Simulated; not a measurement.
# Cr(100) / 1 layer Au(100) / Cr(100): conductance against the functional

Aim: how far does the functional move the conductance of Cr(100) / 1 layer Au(100) / Cr(100), and what does each rung cost?

Calculated with an electronic-structure code; plane-wave DFT, LDA, PAW files; ballistic transport by layer matching (Landauer), zero bias, in the first sound run; inputs show where later runs differ.

This is a report of a sequence of runs, with most program output left out.

## (1) The structure

The cell holds 14 atoms: 13 Cr and 1 Au. Cell: a = 2.884 Å, b = 2.884 Å, c = 20.784 Å, α = 90.0°, β = 90.0°, γ = 90.0°. It derives from Cr and Au. Regions: lead, 13 atoms (13 Cr); films, 1 atom (1 Au). The structure is stacked along c, and the current runs across the ab planes.

## (2) Rung 1

This rung of a ladder sets the functional to lda, with a cutoff of 420 eV. Energies from -0.27 to 0.27 eV in steps of 0.036 eV cover the slope of the Fermi function at 300 K, so the program can form a conductance.

Contents of input.yaml:

```yaml
crystal:
  lattice:
    - [2.8839, 0.0, 0.0]
    - [0.0, 2.8839, 0.0]
    - [0.0, 0.0, 20.7842745223]
  atoms:
    - { symbol: Cr, position: [0.0, 0.0, 0.0346884852] }
    - { symbol: Cr, position: [0.5, 0.5, 0.1040654557] }
    - { symbol: Cr, position: [0.0, 0.0, 0.1734424262] }
    - { symbol: Cr, position: [0.5, 0.5, 0.2428193967] }
    - { symbol: Cr, position: [0.0, 0.0, 0.3121963672] }
    - { symbol: Cr, position: [0.5, 0.5, 0.3815733376] }
    - { symbol: Au, position: [0.0, 0.0, 0.4653115148] }
    - { symbol: Cr, position: [0.5, 0.5, 0.5490496919] }
    - { symbol: Cr, position: [0.0, 0.0, 0.6184266624] }
    - { symbol: Cr, position: [0.5, 0.5, 0.6878036328] }
    - { symbol: Cr, position: [0.0, 0.0, 0.7571806033] }
    - { symbol: Cr, position: [0.5, 0.5, 0.8265575738] }
    - { symbol: Cr, position: [0.0, 0.0, 0.8959345443] }
    - { symbol: Cr, position: [0.5, 0.5, 0.9653115148] }
kpoints:
  mp_grid: { grid: [11, 11, 2] }
hamiltonian:
  xc: lda
scf:
  occupations: { method: fermi_dirac, width: 0.1 }
output:
  transmission:
    leads: [[0, 1]]
    kmesh: [16, 16]
    e_range: [-0.27, 0.27]
    de: 0.036
```

Run with:

```
$ dft run input.yaml --threads 4 --pin off --max-ram 8192MiB --backend cpu --events-out ev --progress --plain --runs-dir out
```

Wall time 31 s (4 threads of Intel Xeon Platinum 8488C (Sapphire Rapids), shared host); peak memory 1.2 GiB.

This run has no spin polarisation, although Cr can carry a moment.

Numbers from this step:

| Property | Result |
| --- | --- |
| free energy | -56062.4893 eV |
| energy at zero smearing | -56062.2720 eV |
| Fermi energy | 18.51 eV |
| cell area | 8.317 Å² |
| step of the lead's potential | 5.6 meV |
| ballistic conductance of the lead | 1.29e15 S/m² |
| estimated errors of the lead's conductance | 0, 12.6, 0.1 % (band edges, k-mesh, distance from neutral) |
| lead conductance per cell | 1.382 G₀ |
| conductance of the junction | 3.32e14 S/m² |
| junction conductance per cell | 0.3561 G₀ |
| estimated errors of the junction's conductance | 0.6, 0, 22.8, 5, 1.4 % (energy step, band edges, k-mesh, leads' steps, distance from neutral) |
| area resistance that the stack adds (contact term taken off, spin by spin) | 2.237 fΩ m² |

Per spin. Table of transmission, zone mean by energy, zero at the Fermi level:

```csv
energy (eV),"transmission, zone mean"
-0.270,0.438
-0.234,0.460
-0.198,0.414
-0.162,0.378
-0.126,0.374
-0.090,0.329
-0.054,0.319
-0.018,0.345
0.018,0.358
0.054,0.404
0.090,0.395
0.126,0.409
0.162,0.396
0.198,0.421
0.234,0.445
0.270,0.441
```

Per spin. Table of open channels, zone mean, lead by energy, zero at the Fermi level:

```
energy (eV)  open channels, zone mean, lead
     -0.270                            1.24
     -0.234                            1.32
     -0.198                            1.37
     -0.162                            1.27
     -0.126                            1.27
     -0.090                            1.30
     -0.054                            1.37
     -0.018                            1.40
      0.018                            1.40
      0.054                            1.37
      0.090                            1.41
      0.126                            1.45
      0.162                            1.45
      0.198                            1.49
      0.234                            1.55
      0.270                            1.68
```

Transmission over k1 and k2. At -0.0180 eV from the Fermi level (the log's summary may quote the solved energy on the other side of it).

Ten even steps from '_' (0.00) to '@' (1.99):
```
@@##________++******++________##
________________..______________
________________..______________
____________::......::__________
__________==--::..::--==________
**++____::--::::::::::--::____++
==**____..::::::--::::::..____**
++**........::--==--::........**
==**____..::::::--::::::..____**
**++____::--::::::::::--::____++
__________==--::..::--==________
____________::......::__________
________________..______________
________________..______________
@@##________++******++________##
@@@@________**==++==**________@@
```
Columns: k1 (b1) from -0.5 to 0.438; rows upwards: k2 (b2) from -0.5 to 0.438.

The lead's potential steps by 5.6 meV from period to period, small in itself. The program estimates the junction's conductance to 23 % from the k-mesh, 1.4 % from the leads' distance from neutral and 5 % from their steps.

By hand: 1/G − 1/G_lead = 1/0.3318 − 1/1.287 = 2.24 fΩ m² with G in 10¹⁵ S/m².

## (3) Rung 2

This rung of a ladder sets the functional to pbesol, with a cutoff of 420 eV.

This step: plane-wave DFT, PBEsol, PAW files; ballistic transport by layer matching (Landauer), zero bias.

input.yaml: that of step 2 with these lines changed.

```diff
@@ -23,3 +23,3 @@
 hamiltonian:
-  xc: lda
+  xc: pbesol
 scf:
```

It took 30 s on 4 threads; peak memory 1.2 GiB; 1.7 min of CPU time.

Numbers from this step:

```
free energy                                                                : -56544.8591 eV
energy at zero smearing                                                    : -56544.6454 eV
Fermi energy                                                               : 18.72 eV
ballistic conductance of the lead                                          : 1.24e15 S/m²
estimated errors of the lead's conductance                                 : 0.1, 13.4, 0.6 % (band edges, k-mesh, distance from neutral)
lead conductance per cell                                                  : 1.328 G₀
conductance of the junction                                                : 3.09e14 S/m²
junction conductance per cell                                              : 0.3317 G₀
estimated errors of the junction's conductance                             : 0.7, 1.6, 22.6, 5.7, 2.4 % (energy step, band edges, k-mesh, leads' steps, distance from neutral)
area resistance that the stack adds (contact term taken off, spin by spin) : 2.428 fΩ m²
```

The conductance of the junction is 3.1e14 S/m², 6.8 % under the 3.3e14 S/m² of the last finished run, within the error estimates, leads' steps apart, of 23 and 23 %.

## (4) Rung 3

This rung of a ladder sets the functional to pbe, with a cutoff of 420 eV.

This step: plane-wave DFT, PBE, PAW files; ballistic transport by layer matching (Landauer), zero bias.

input.yaml: that of step 3 with these lines changed.

```diff
@@ -23,3 +23,3 @@
 hamiltonian:
-  xc: pbesol
+  xc: pbe
 scf:
```

It took 30 s on 4 threads; peak memory 1.2 GiB.

This step gave:

| Quantity | Value |
| --- | --- |
| free energy | -57058.5531 eV |
| energy at zero smearing | -57058.3403 eV |
| Fermi energy | 18.88 eV |
| step of the lead's potential | 5.8 meV |
| ballistic conductance of the lead | 1.23e15 S/m² |
| estimated errors of the lead's conductance | 0.1, 13.5, 0.7 % (band edges, k-mesh, distance from neutral) |
| lead conductance per cell | 1.323 G₀ |
| conductance of the junction | 3.07e14 S/m² |
| junction conductance per cell | 0.3298 G₀ |
| estimated errors of the junction's conductance | 0.7, 1.4, 23.4, 5.9, 2.3 % (energy step, band edges, k-mesh, leads' steps, distance from neutral) |
| area resistance that the stack adds (contact term taken off, spin by spin) | 2.444 fΩ m² |

The conductance of the junction is 3.1e14 S/m², 0.58 % under the 3.1e14 S/m² of the last finished run, within the error estimates, leads' steps apart, of 23 and 23 %.

## (5) Rung 4

This rung of a ladder sets the functional to rpbe, with a cutoff of 420 eV.

This step: plane-wave DFT, RPBE, PAW files; ballistic transport by layer matching (Landauer), zero bias.

input.yaml: that of step 4 with these lines changed.

```diff
@@ -23,3 +23,3 @@
 hamiltonian:
-  xc: pbe
+  xc: rpbe
 scf:
```

Wall time 30 s (4 threads); peak memory 1.2 GiB; 1.8 min of CPU time.

This step gave:

| Item | Value |
| --- | --- |
| free energy | -57131.1985 eV |
| energy at zero smearing | -57130.9867 eV |
| Fermi energy | 18.99 eV |
| step of the lead's potential | 5.9 meV |
| ballistic conductance of the lead | 1.22e15 S/m² |
| estimated errors of the lead's conductance | 0.1, 13.6, 0.8 % (band edges, k-mesh, distance from neutral) |
| lead conductance per cell | 1.311 G₀ |
| conductance of the junction | 3.02e14 S/m² |
| junction conductance per cell | 0.3236 G₀ |
| estimated errors of the junction's conductance | 0.9, 1.2, 23.8, 6.1, 2.5 % (energy step, band edges, k-mesh, leads' steps, distance from neutral) |
| area resistance that the stack adds (contact term taken off, spin by spin) | 2.498 fΩ m² |

Per spin. The transmission, zone mean by energy, zero at the Fermi level:

| energy (eV) | transmission, zone mean |
| --- | --- |
| -0.270 | 0.433 |
| -0.234 | 0.440 |
| -0.198 | 0.379 |
| -0.162 | 0.370 |
| -0.126 | 0.347 |
| -0.090 | 0.284 |
| -0.054 | 0.262 |
| -0.018 | 0.296 |
| 0.018 | 0.340 |
| 0.054 | 0.373 |
| 0.090 | 0.390 |
| 0.126 | 0.372 |
| 0.162 | 0.387 |
| 0.198 | 0.405 |
| 0.234 | 0.416 |
| 0.270 | 0.420 |

The conductance of the junction is 3.0e14 S/m², 1.9 % under the 3.1e14 S/m² of the last finished run, within the error estimates, leads' steps apart, of 23 and 24 %.

## (6) Rung 5, cutoff 500 eV

This rung of a ladder sets the functional to r2scan, with a cutoff of 500 eV.

This step: plane-wave DFT, r2SCAN, PAW files; ballistic transport by layer matching (Landauer), zero bias.

input.yaml: that of step 5 with these lines changed.

```diff
@@ -23,3 +23,3 @@
 hamiltonian:
-  xc: rpbe
+  xc: r2scan
 scf:
```

The job ended after 54 s (4 threads; peak memory 1.8 GiB).

Numbers from this step:

```
free energy                                                                : -57133.6344 eV
energy at zero smearing                                                    : -57133.4436 eV
Fermi energy                                                               : 18.77 eV
step of the lead's potential                                               : 7.9 meV
ballistic conductance of the lead                                          : 1.12e15 S/m²
estimated errors of the lead's conductance                                 : 0, 13.5, 1.3 % (band edges, k-mesh, distance from neutral)
lead conductance per cell                                                  : 1.202 G₀
conductance of the junction                                                : 2.72e14 S/m²
junction conductance per cell                                              : 0.2924 G₀
estimated errors of the junction's conductance                             : 0.1, 0.1, 28.4, 6.8, 2.3 % (energy step, band edges, k-mesh, leads' steps, distance from neutral)
area resistance that the stack adds (contact term taken off, spin by spin) : 2.778 fΩ m²
```

The conductance of the junction is 2.7e14 S/m², 9.7 % under the 3.0e14 S/m² of the last finished run, within the error estimates, leads' steps apart, of 24 and 28 %.

## (7) Cost and result by level

Times are for 4 threads of Intel Xeon Platinum 8488C (Sapphire Rapids), shared host. The runs compared:

| no. | rung | conductance of the junction (S/m²) | area resistance that the stack adds (contact term taken off, spin by spin) (fΩ m²) | time | memory (GiB) |
| --- | --- | --- | --- | --- | --- |
| 1 | lda | 3.32e14 | 2.237 | 31 s | 1.2 |
| 2 | pbesol | 3.09e14 | 2.428 | 30 s | 1.2 |
| 3 | pbe | 3.07e14 | 2.444 | 30 s | 1.2 |
| 4 | rpbe | 3.02e14 | 2.498 | 30 s | 1.2 |
| 5 | r2scan | 2.72e14 | 2.778 | 54 s | 1.8 |

The runs together. The transmission, zone mean by energy, zero at the Fermi level:

```csv
energy (eV),lda,pbesol,pbe,rpbe,r2scan
-0.270,0.438,0.434,0.434,0.433,0.412
-0.234,0.460,0.440,0.447,0.440,0.392
-0.198,0.414,0.382,0.395,0.379,0.369
-0.162,0.378,0.374,0.372,0.370,0.327
-0.126,0.374,0.360,0.355,0.347,0.277
-0.090,0.329,0.298,0.296,0.284,0.273
-0.054,0.319,0.264,0.264,0.262,0.264
-0.018,0.345,0.307,0.305,0.296,0.271
0.018,0.358,0.342,0.343,0.340,0.297
0.054,0.404,0.395,0.380,0.373,0.331
0.090,0.395,0.388,0.392,0.390,0.356
0.126,0.409,0.403,0.383,0.372,0.361
0.162,0.396,0.398,0.390,0.387,0.389
0.198,0.421,0.412,0.409,0.405,0.384
0.234,0.445,0.428,0.425,0.416,0.385
0.270,0.441,0.422,0.424,0.420,0.403
```

## (8) Outcome

| Property | Result |
| --- | --- |
| conductance, functional lda | 0.3318×10¹⁵ S/m² |
| conductance, functional pbesol | 0.3090×10¹⁵ S/m² |
| conductance, functional pbe | 0.3073×10¹⁵ S/m² |
| conductance, functional rpbe | 0.3015×10¹⁵ S/m² |
| conductance, functional r2scan | 0.2724×10¹⁵ S/m² |

**Reading.** Over the ladder the conductance spans 22 %. The choices span 22 % in the conductance and a factor of 1.8 in time; none of them is the reference. Spin-orbit coupling is left out, which matters for Au. The runs have no spin polarisation, although Cr can order magnetically, which would change the channels. The program's error estimates for the conductances, leads' steps apart, run from 23 to 28 %.

[Logs are printed without paths, hosts, clocks, repeated set-up lines and the standing remarks that a program may print on its own settings, such as how far it seeks lower states.]

[Hosts, paths, dates, database ids (printed as entryN), source tags and the programs' standing remarks are cut or masked in the printed files.]
